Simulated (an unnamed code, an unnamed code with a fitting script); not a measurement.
# GaN (P6_3mc): converging an RPA energy, part 3 of 4

Wanted: convergence and cost of the RPA correlation energy of GaN (P6_3mc).

unnamed code; EXX+RPA on LDA, plane waves, norm-conserving pseudopotentials.

So far. Step 17 (Long-wave term, 4×4×2 mesh, cutoffs to 160 eV, 218 …): Extrapolated from these cutoffs, the correlation energy is -17.25 eV per atom (fit error 0.21); such a limit moves with the range of cutoffs.

The database entry behind the starting cell differs from later determinations by our own check (about 0.3 % short, ideal inner coordinate), so it need not match the best structure at ambient conditions.

In doubt: RPA on norm-conserving files with a d shell is listed as unsure, so the values of those runs are not to be relied on.

### 18. Response cutoff, 4×4×2 mesh, cutoffs to 340 eV, 644 empty bands

Contents of input.yaml:

```yaml
crystal:
  lattice:
    - [3.18, 0.0, 0.0]
    - [-1.59, 2.75396078, 0.0]
    - [0.0, 0.0, 5.166]
  atoms:
    - { symbol: Ga, position: [0.33333333, 0.66666667, 0.0] }
    - { symbol: Ga, position: [0.66666667, 0.33333333, 0.5] }
    - { symbol: "N", position: [0.33333333, 0.66666667, 0.375] }
    - { symbol: "N", position: [0.66666667, 0.33333333, 0.875] }
kpoints:
  mp_grid: { grid: [4, 4, 2] }
hamiltonian:
  xc: lda
  pseudopotentials: { kind: nc, xc_functional: pbe }
scf:
  occupations: { method: fixed }
  lower_state_search: "off"
  convergence: { dr2_threshold: 1.0e-09 }
output:
  rpa_energy:
    ecut_chi_ladder: [204, 238, 272, 306, 340]
    long_wavelength: optical_limit
    n_empty_bands: 644
basis:
  ecutwfc: 1240.0
  xc_grid: 3
```

Command:

```sh
> dft run input.yaml --threads 8 --pin off --max-ram 18432MiB --backend cpu --events-out ev --progress --plain --runs-dir out
```

The program printed:

```text
[...]
Crystal: 4 atoms, lattice volume = 45.242 Å³
Basis set: ecut = 1240 eV, 4499 PW (Γ), exchange–correlation on 120×120×180 points (27 copies of the dense FFT grid, shifted against one another)
Bands: 22, of which v1, the nominal top of the filled ones, is band 18 counted from 1 (17 counted from 0)
Symmetry: 12 space group operations
[...]
k-points: 8 of 32
[...]
( 0.0000,  0.2500,  0.5000)    0.83376     0.109448           0.107930   0.061058
    ( 0.2500,  0.2500,  0.0000)    0.98792     0.144257           0.142129   0.083609
    ( 0.0000,  0.5000,  0.0000)    1.14075     0.179714           0.176862   0.108224
    ( 0.2500,  0.2500,  0.5000)    1.16009     0.185891           0.182929   0.112527
  core–valence xc dropped  : E_EXX =     -3918.543722 eV   E_EXX+RPA =     -3995.099591 eV
  core–valence xc semilocal: E_EXX =     -4610.069185 eV   E_EXX+RPA =     -4686.625053 eV
[key lines of the parts left out:]
SCF converged after 9 iterations
Free energy (F): -4732.355988 eV
Fermi energy:    10.545975 eV
```

Run time: 4.8 min. Hardware: 8 threads of Arm Neoverse V1, shared host; peak memory 9.8 GiB.

Numbers from this step:

| Item | Value |
| --- | --- |
| exact exchange energy | -498.5875 eV |
| RPA correlation energy | -76.5559 eV |

Extrapolated from these cutoffs, the correlation energy is -19.14 eV per atom (fit error 0.04); such a limit moves with the range of cutoffs.

### 19. Response cutoff, 4×4×2 mesh, cutoffs to 340 eV, 676 empty bands, volume +5 %

Changes to input.yaml since step 18:

```diff
@@ -2,5 +2,5 @@
   lattice:
-    - [3.18, 0.0, 0.0]
-    - [-1.59, 2.75396078, 0.0]
-    - [0.0, 0.0, 5.166]
+    - [3.2321404147, 0.0, 0.0]
+    - [-1.6160702073, 2.7991157036, 0.0]
+    - [0.0, 0.0, 5.2507035793]
   atoms:
@@ -23,3 +23,3 @@
     long_wavelength: optical_limit
-    n_empty_bands: 644
+    n_empty_bands: 676
 basis:
```

The program printed:

```text
[...]
Crystal: 4 atoms, lattice volume = 47.504 Å³
Basis set: ecut = 1240 eV, 4711 PW (Γ), exchange–correlation on 120×120×192 points (27 copies of the dense FFT grid, shifted against one another)
Bands: 22, of which v1, the nominal top of the filled ones, is band 18 counted from 1 (17 counted from 0)
Symmetry: 12 space group operations
[...]
k-points: 8 of 32
[...]
( 0.0000,  0.2500,  0.5000)    0.82031     0.108562           0.107096   0.060191
    ( 0.2500,  0.2500,  0.0000)    0.97199     0.142963           0.140889   0.082418
    ( 0.0000,  0.5000,  0.0000)    1.12235     0.177903           0.175124   0.106672
    ( 0.2500,  0.2500,  0.5000)    1.14138     0.184053           0.181181   0.110913
  core–valence xc dropped  : E_EXX =     -3918.342349 eV   E_EXX+RPA =     -3995.029473 eV
  core–valence xc semilocal: E_EXX =     -4609.805062 eV   E_EXX+RPA =     -4686.492186 eV
[key lines of the parts left out:]
SCF converged after 9 iterations
Free energy (F): -4732.240737 eV
Fermi energy:    9.765767 eV
```

It took 5.8 min on 8 threads; peak memory 11 GiB.

This step gave:

| Quantity | Value |
| --- | --- |
| exact exchange energy | -496.5441 eV |
| RPA correlation energy | -76.6871 eV |

Extrapolated from these cutoffs, the correlation energy is -19.17 eV per atom (fit error 0.04); such a limit moves with the range of cutoffs.

### 20. Bands, 4×4×2 mesh, cutoffs to 160 eV, 502 empty bands

input.yaml, the sections that differ from step 19:

```yaml
crystal:
  lattice:
    - [3.18, 0.0, 0.0]
    - [-1.59, 2.75396078, 0.0]
    - [0.0, 0.0, 5.166]
  atoms:
    - { symbol: Ga, position: [0.33333333, 0.66666667, 0.0] }
    - { symbol: Ga, position: [0.66666667, 0.33333333, 0.5] }
    - { symbol: "N", position: [0.33333333, 0.66666667, 0.375] }
    - { symbol: "N", position: [0.66666667, 0.33333333, 0.875] }
output:
  rpa_energy:
    ecut_chi_ladder: [96, 112, 128, 144, 160]
    long_wavelength: optical_limit
    n_empty_bands: 502
# kpoints, hamiltonian, scf, basis: as in step 19
```

The program printed:

```text
[...]
Crystal: 4 atoms, lattice volume = 45.242 Å³
Basis set: ecut = 1240 eV, 4499 PW (Γ), exchange–correlation on 120×120×180 points (27 copies of the dense FFT grid, shifted against one another)
Bands: 22, of which v1, the nominal top of the filled ones, is band 18 counted from 1 (17 counted from 0)
Symmetry: 12 space group operations
[...]
k-points: 8 of 32
[...]
( 0.0000,  0.2500,  0.5000)    0.83376     0.109448           0.107056   0.061241
    ( 0.2500,  0.2500,  0.0000)    0.98792     0.144257           0.140884   0.083898
    ( 0.0000,  0.5000,  0.0000)    1.14075     0.179714           0.175197   0.108517
    ( 0.2500,  0.2500,  0.5000)    1.16009     0.185891           0.181218   0.112852
  core–valence xc dropped  : E_EXX =     -3918.543722 eV   E_EXX+RPA =     -3987.788453 eV
  core–valence xc semilocal: E_EXX =     -4610.069185 eV   E_EXX+RPA =     -4679.313915 eV
[key lines of the parts left out:]
SCF converged after 9 iterations
Free energy (F): -4732.355988 eV
Fermi energy:    10.545975 eV
```

The job ended after 89 s (8 threads; peak memory 6.8 GiB).

This step gave:

- exact exchange energy: -498.5875 eV
- RPA correlation energy: -69.2447 eV

Extrapolated from these cutoffs, the correlation energy is -17.31 eV per atom (fit error 0.21); such a limit moves with the range of cutoffs.

### 21. Bands, 4×4×2 mesh, cutoffs to 160 eV, 527 empty bands, volume +5 %

Changes to input.yaml since step 20:

```diff
@@ -2,5 +2,5 @@
   lattice:
-    - [3.18, 0.0, 0.0]
-    - [-1.59, 2.75396078, 0.0]
-    - [0.0, 0.0, 5.166]
+    - [3.2321404147, 0.0, 0.0]
+    - [-1.6160702073, 2.7991157036, 0.0]
+    - [0.0, 0.0, 5.2507035793]
   atoms:
@@ -23,3 +23,3 @@
     long_wavelength: optical_limit
-    n_empty_bands: 502
+    n_empty_bands: 527
 basis:
```

The program printed:

```text
[...]
Crystal: 4 atoms, lattice volume = 47.504 Å³
Basis set: ecut = 1240 eV, 4711 PW (Γ), exchange–correlation on 120×120×192 points (27 copies of the dense FFT grid, shifted against one another)
Bands: 22, of which v1, the nominal top of the filled ones, is band 18 counted from 1 (17 counted from 0)
Symmetry: 12 space group operations
[...]
k-points: 8 of 32
[...]
( 0.0000,  0.2500,  0.5000)    0.82031     0.108562           0.106260   0.060377
    ( 0.2500,  0.2500,  0.0000)    0.97199     0.142963           0.139747   0.082646
    ( 0.0000,  0.5000,  0.0000)    1.12235     0.177903           0.173596   0.106993
    ( 0.2500,  0.2500,  0.5000)    1.14138     0.184053           0.179578   0.111260
  core–valence xc dropped  : E_EXX =     -3918.342349 eV   E_EXX+RPA =     -3987.681396 eV
  core–valence xc semilocal: E_EXX =     -4609.805062 eV   E_EXX+RPA =     -4679.144109 eV
[key lines of the parts left out:]
SCF converged after 9 iterations
Free energy (F): -4732.240737 eV
Fermi energy:    9.765767 eV
```

Run time: 100 s. Hardware: 8 threads; peak memory 7.4 GiB; 9.9 min of CPU time.

This step gave:

| Quantity | Value |
| --- | --- |
| exact exchange energy | -496.5441 eV |
| RPA correlation energy | -69.3390 eV |

Extrapolated from these cutoffs, the correlation energy is -17.33 eV per atom (fit error 0.21); such a limit moves with the range of cutoffs.

### 22. Wavefunction cutoff, 4×4×2 mesh, cutoffs to 160 eV, 207 empty bands

input.yaml, the sections that differ from step 21:

```yaml
crystal:
  lattice:
    - [3.18, 0.0, 0.0]
    - [-1.59, 2.75396078, 0.0]
    - [0.0, 0.0, 5.166]
  atoms:
    - { symbol: Ga, position: [0.33333333, 0.66666667, 0.0] }
    - { symbol: Ga, position: [0.66666667, 0.33333333, 0.5] }
    - { symbol: "N", position: [0.33333333, 0.66666667, 0.375] }
    - { symbol: "N", position: [0.66666667, 0.33333333, 0.875] }
output:
  rpa_energy:
    ecut_chi_ladder: [96, 112, 128, 144, 160]
    long_wavelength: optical_limit
    n_empty_bands: 207
basis:
  ecutwfc: 868
  xc_grid: 3
# kpoints, hamiltonian, scf: as in step 21
```

The program printed:

```text
Warning: basis.ecutwfc = 868 eV is below the records' recommended 1240 eV, and the density's cutoff is lower with it unless basis.ecutrho_ratio is high enough to keep the records' density cutoff: compare with a run at a higher cutoff
[...]
Crystal: 4 atoms, lattice volume = 45.242 Å³
Basis set: ecut = 868 eV, 2635 PW (Γ), exchange–correlation on 96×96×150 points (27 copies of the dense FFT grid, shifted against one another)
[...]
( 0.0000,  0.2500,  0.5000)    0.83376     0.109551           0.102118   0.061300
    ( 0.2500,  0.2500,  0.0000)    0.98792     0.144374           0.133893   0.083975
    ( 0.0000,  0.5000,  0.0000)    1.14075     0.179838           0.165842   0.108613
    ( 0.2500,  0.2500,  0.5000)    1.16009     0.186019           0.171563   0.112950
  core–valence xc dropped  : E_EXX =     -3918.231562 eV   E_EXX+RPA =     -3987.215185 eV
  core–valence xc semilocal: E_EXX =     -4609.219621 eV   E_EXX+RPA =     -4678.203245 eV
[key lines of the parts left out:]
SCF converged after 9 iterations
Free energy (F): -4731.599007 eV
Fermi energy:    10.554940 eV
```

Wall time 28 s (8 threads); peak memory 1.7 GiB.

This step gave:

```
exact exchange energy  : -498.5962 eV
RPA correlation energy : -68.9836 eV
```

Extrapolated from these cutoffs, the correlation energy is -17.25 eV per atom (fit error 0.21); such a limit moves with the range of cutoffs.

### 23. Wavefunction cutoff, 4×4×2 mesh, cutoffs to 160 eV, 218 empty bands, volume +5 %

Changes to input.yaml since step 22:

```diff
@@ -2,5 +2,5 @@
   lattice:
-    - [3.18, 0.0, 0.0]
-    - [-1.59, 2.75396078, 0.0]
-    - [0.0, 0.0, 5.166]
+    - [3.2321404147, 0.0, 0.0]
+    - [-1.6160702073, 2.7991157036, 0.0]
+    - [0.0, 0.0, 5.2507035793]
   atoms:
@@ -23,3 +23,3 @@
     long_wavelength: optical_limit
-    n_empty_bands: 207
+    n_empty_bands: 218
 basis:
```

The program printed:

```text
[...]
Crystal: 4 atoms, lattice volume = 47.504 Å³
Basis set: ecut = 868 eV, 2779 PW (Γ), exchange–correlation on 96×96×162 points (27 copies of the dense FFT grid, shifted against one another)
Bands: 22, of which v1, the nominal top of the filled ones, is band 18 counted from 1 (17 counted from 0)
Symmetry: 12 space group operations
[...]
k-points: 8 of 32
[...]
( 0.0000,  0.2500,  0.5000)    0.82031     0.108662           0.101575   0.060434
    ( 0.2500,  0.2500,  0.0000)    0.97199     0.143078           0.133060   0.082721
    ( 0.0000,  0.5000,  0.0000)    1.12235     0.178024           0.164646   0.107087
    ( 0.2500,  0.2500,  0.5000)    1.14138     0.184179           0.170379   0.111356
  core–valence xc dropped  : E_EXX =     -3918.026249 eV   E_EXX+RPA =     -3987.106971 eV
  core–valence xc semilocal: E_EXX =     -4608.943255 eV   E_EXX+RPA =     -4678.023978 eV
[key lines of the parts left out:]
SCF converged after 9 iterations
Free energy (F): -4731.472532 eV
Fermi energy:    9.768597 eV
```

It took 34 s on 8 threads; peak memory 1.8 GiB.

This step gave:

```yaml
exact_exchange_energy: -496.5502 eV
rpa_correlation_energy: -69.0807 eV
```

Extrapolated from these cutoffs, the correlation energy is -17.27 eV per atom (fit error 0.21); such a limit moves with the range of cutoffs.

### 24. Pair-density box, 4×4×2 mesh, cutoffs to 160 eV, 207 empty bands

input.yaml, the sections that differ from step 23:

```yaml
crystal:
  lattice:
    - [3.18, 0.0, 0.0]
    - [-1.59, 2.75396078, 0.0]
    - [0.0, 0.0, 5.166]
  atoms:
    - { symbol: Ga, position: [0.33333333, 0.66666667, 0.0] }
    - { symbol: Ga, position: [0.66666667, 0.33333333, 0.5] }
    - { symbol: "N", position: [0.33333333, 0.66666667, 0.375] }
    - { symbol: "N", position: [0.66666667, 0.33333333, 0.875] }
output:
  rpa_energy:
    ecut_chi_ladder: [96, 112, 128, 144, 160]
    long_wavelength: optical_limit
    n_empty_bands: 207
    ecutfock_ratio: 2
basis:
  ecutwfc: 1240.0
  xc_grid: 3
# kpoints, hamiltonian, scf: as in step 23
```

The program printed:

```text
[...]
Crystal: 4 atoms, lattice volume = 45.242 Å³
Basis set: ecut = 1240 eV, 4499 PW (Γ), exchange–correlation on 120×120×180 points (27 copies of the dense FFT grid, shifted against one another)
Bands: 22, of which v1, the nominal top of the filled ones, is band 18 counted from 1 (17 counted from 0)
Symmetry: 12 space group operations
[...]
k-points: 8 of 32
[...]
( 0.0000,  0.2500,  0.5000)    0.83376     0.109448           0.102092   0.061247
    ( 0.2500,  0.2500,  0.0000)    0.98792     0.144257           0.133873   0.083907
    ( 0.0000,  0.5000,  0.0000)    1.14075     0.179714           0.165844   0.108528
    ( 0.2500,  0.2500,  0.5000)    1.16009     0.185891           0.171569   0.112863
  core–valence xc dropped  : E_EXX =     -3918.543722 eV   E_EXX+RPA =     -3987.650326 eV
  core–valence xc semilocal: E_EXX =     -4610.069185 eV   E_EXX+RPA =     -4679.175788 eV
[key lines of the parts left out:]
SCF converged after 9 iterations
Free energy (F): -4732.355988 eV
Fermi energy:    10.545975 eV
```

Elapsed: 34 s, on 8 threads; peak memory 2.3 GiB.

This step gave:

```
exact exchange energy  : -498.5875 eV
RPA correlation energy : -69.1066 eV
```

Extrapolated from these cutoffs, the correlation energy is -17.28 eV per atom (fit error 0.21); such a limit moves with the range of cutoffs.

### 25. Pair-density box, 4×4×2 mesh, cutoffs to 160 eV, 218 empty bands, volume +5 %

Changes to input.yaml since step 24:

```diff
@@ -2,5 +2,5 @@
   lattice:
-    - [3.18, 0.0, 0.0]
-    - [-1.59, 2.75396078, 0.0]
-    - [0.0, 0.0, 5.166]
+    - [3.2321404147, 0.0, 0.0]
+    - [-1.6160702073, 2.7991157036, 0.0]
+    - [0.0, 0.0, 5.2507035793]
   atoms:
@@ -23,3 +23,3 @@
     long_wavelength: optical_limit
-    n_empty_bands: 207
+    n_empty_bands: 218
     ecutfock_ratio: 2
```

The program printed:

```text
[...]
Crystal: 4 atoms, lattice volume = 47.504 Å³
Basis set: ecut = 1240 eV, 4711 PW (Γ), exchange–correlation on 120×120×192 points (27 copies of the dense FFT grid, shifted against one another)
Bands: 22, of which v1, the nominal top of the filled ones, is band 18 counted from 1 (17 counted from 0)
Symmetry: 12 space group operations
[...]
k-points: 8 of 32
[...]
( 0.0000,  0.2500,  0.5000)    0.82031     0.108562           0.101548   0.060382
    ( 0.2500,  0.2500,  0.0000)    0.97199     0.142963           0.133041   0.082654
    ( 0.0000,  0.5000,  0.0000)    1.12235     0.177903           0.164650   0.107004
    ( 0.2500,  0.2500,  0.5000)    1.14138     0.184053           0.170382   0.111271
  core–valence xc dropped  : E_EXX =     -3918.342349 eV   E_EXX+RPA =     -3987.547146 eV
  core–valence xc semilocal: E_EXX =     -4609.805062 eV   E_EXX+RPA =     -4679.009859 eV
[key lines of the parts left out:]
SCF converged after 9 iterations
Free energy (F): -4732.240737 eV
Fermi energy:    9.765767 eV
```

Elapsed: 38 s, on 8 threads; peak memory 2.5 GiB; 3.7 min of CPU time.

Numbers from this step:

```
exact exchange energy  : -496.5441 eV
RPA correlation energy : -69.2048 eV
```

Extrapolated from these cutoffs, the correlation energy is -17.30 eV per atom (fit error 0.21); such a limit moves with the range of cutoffs.

### 26. k mesh, 6×6×3 mesh, cutoffs to 160 eV, 207 empty bands

input.yaml, the sections that differ from step 25:

```yaml
crystal:
  lattice:
    - [3.18, 0.0, 0.0]
    - [-1.59, 2.75396078, 0.0]
    - [0.0, 0.0, 5.166]
  atoms:
    - { symbol: Ga, position: [0.33333333, 0.66666667, 0.0] }
    - { symbol: Ga, position: [0.66666667, 0.33333333, 0.5] }
    - { symbol: "N", position: [0.33333333, 0.66666667, 0.375] }
    - { symbol: "N", position: [0.66666667, 0.33333333, 0.875] }
kpoints:
  mp_grid: { grid: [6, 6, 3] }
output:
  rpa_energy:
    ecut_chi_ladder: [96, 112, 128, 144, 160]
    long_wavelength: optical_limit
    n_empty_bands: 207
# hamiltonian, scf, basis: as in step 25
```

The program printed:

```text
[...]
Crystal: 4 atoms, lattice volume = 45.242 Å³
Basis set: ecut = 1240 eV, 4499 PW (Γ), exchange–correlation on 120×120×180 points (27 copies of the dense FFT grid, shifted against one another)
Bands: 22, of which v1, the nominal top of the filled ones, is band 18 counted from 1 (17 counted from 0)
Symmetry: 12 space group operations
[...]
k-points: 14 of 108 (time reversal used)
[...]
( 0.0000,  0.1667,  0.3333)    0.55584     0.054263           0.051008   0.028104
    ( 0.1667,  0.1667,  0.0000)    0.65861     0.072989           0.068410   0.038940
    ( 0.0000,  0.3333,  0.0000)    0.76050     0.093148           0.087037   0.051188
    ( 0.1667,  0.1667,  0.3333)    0.77339     0.096604           0.090287   0.053130
  core–valence xc dropped  : E_EXX =     -3918.565342 eV   E_EXX+RPA =     -3987.631060 eV
  core–valence xc semilocal: E_EXX =     -4610.082625 eV   E_EXX+RPA =     -4679.148342 eV
[key lines of the parts left out:]
SCF converged after 9 iterations
Free energy (F): -4732.420826 eV
Fermi energy:    10.523491 eV
```

Run time: 2.5 min. Hardware: 8 threads; peak memory 2.4 GiB.

This step gave:

| Property | Result |
| --- | --- |
| exact exchange energy | -498.4727 eV |
| RPA correlation energy | -69.0657 eV |

Extrapolated from these cutoffs, the correlation energy is -17.27 eV per atom (fit error 0.22); such a limit moves with the range of cutoffs.

### 27. k mesh, 6×6×3 mesh, cutoffs to 160 eV, 218 empty bands, volume +5 %

Changes to input.yaml since step 26:

```diff
@@ -2,5 +2,5 @@
   lattice:
-    - [3.18, 0.0, 0.0]
-    - [-1.59, 2.75396078, 0.0]
-    - [0.0, 0.0, 5.166]
+    - [3.2321404147, 0.0, 0.0]
+    - [-1.6160702073, 2.7991157036, 0.0]
+    - [0.0, 0.0, 5.2507035793]
   atoms:
@@ -23,3 +23,3 @@
     long_wavelength: optical_limit
-    n_empty_bands: 207
+    n_empty_bands: 218
 basis:
```

The program printed:

```text
[...]
Crystal: 4 atoms, lattice volume = 47.504 Å³
Basis set: ecut = 1240 eV, 4711 PW (Γ), exchange–correlation on 120×120×192 points (27 copies of the dense FFT grid, shifted against one another)
Bands: 22, of which v1, the nominal top of the filled ones, is band 18 counted from 1 (17 counted from 0)
Symmetry: 12 space group operations
[...]
k-points: 14 of 108 (time reversal used)
[...]
( 0.0000,  0.1667,  0.3333)    0.54687     0.053947           0.050822   0.027705
    ( 0.1667,  0.1667,  0.0000)    0.64799     0.072494           0.068101   0.038379
    ( 0.0000,  0.3333,  0.0000)    0.74823     0.092424           0.086561   0.050464
    ( 0.1667,  0.1667,  0.3333)    0.76092     0.095871           0.089809   0.052359
  core–valence xc dropped  : E_EXX =     -3918.362882 eV   E_EXX+RPA =     -3987.539715 eV
  core–valence xc semilocal: E_EXX =     -4609.817284 eV   E_EXX+RPA =     -4678.994118 eV
[key lines of the parts left out:]
SCF converged after 9 iterations
Free energy (F): -4732.306858 eV
Fermi energy:    9.742750 eV
```

Elapsed: 3 min, on 8 threads; peak memory 2.6 GiB; 18 min of CPU time.

This step gave:

```
exact exchange energy  : -496.4262 eV
RPA correlation energy : -69.1768 eV
```

Extrapolated from these cutoffs, the correlation energy is -17.29 eV per atom (fit error 0.21); such a limit moves with the range of cutoffs.

(Part 3 of 4 ends here.)

[Paths, hosts, dates, memory and timing lines, banners, echoed tables and standing remarks are left out of the program output.]

[Logs are printed without paths, hosts, clocks, repeated set-up lines and the standing remarks that a program may print on its own settings, such as how far it seeks lower states.]

[Runs of the session that timed out or met a known fault of the program may be left out.]

[Hosts, paths, dates, database ids (printed as entryN), source tags and the programs' standing remarks are cut or masked in the printed files.]
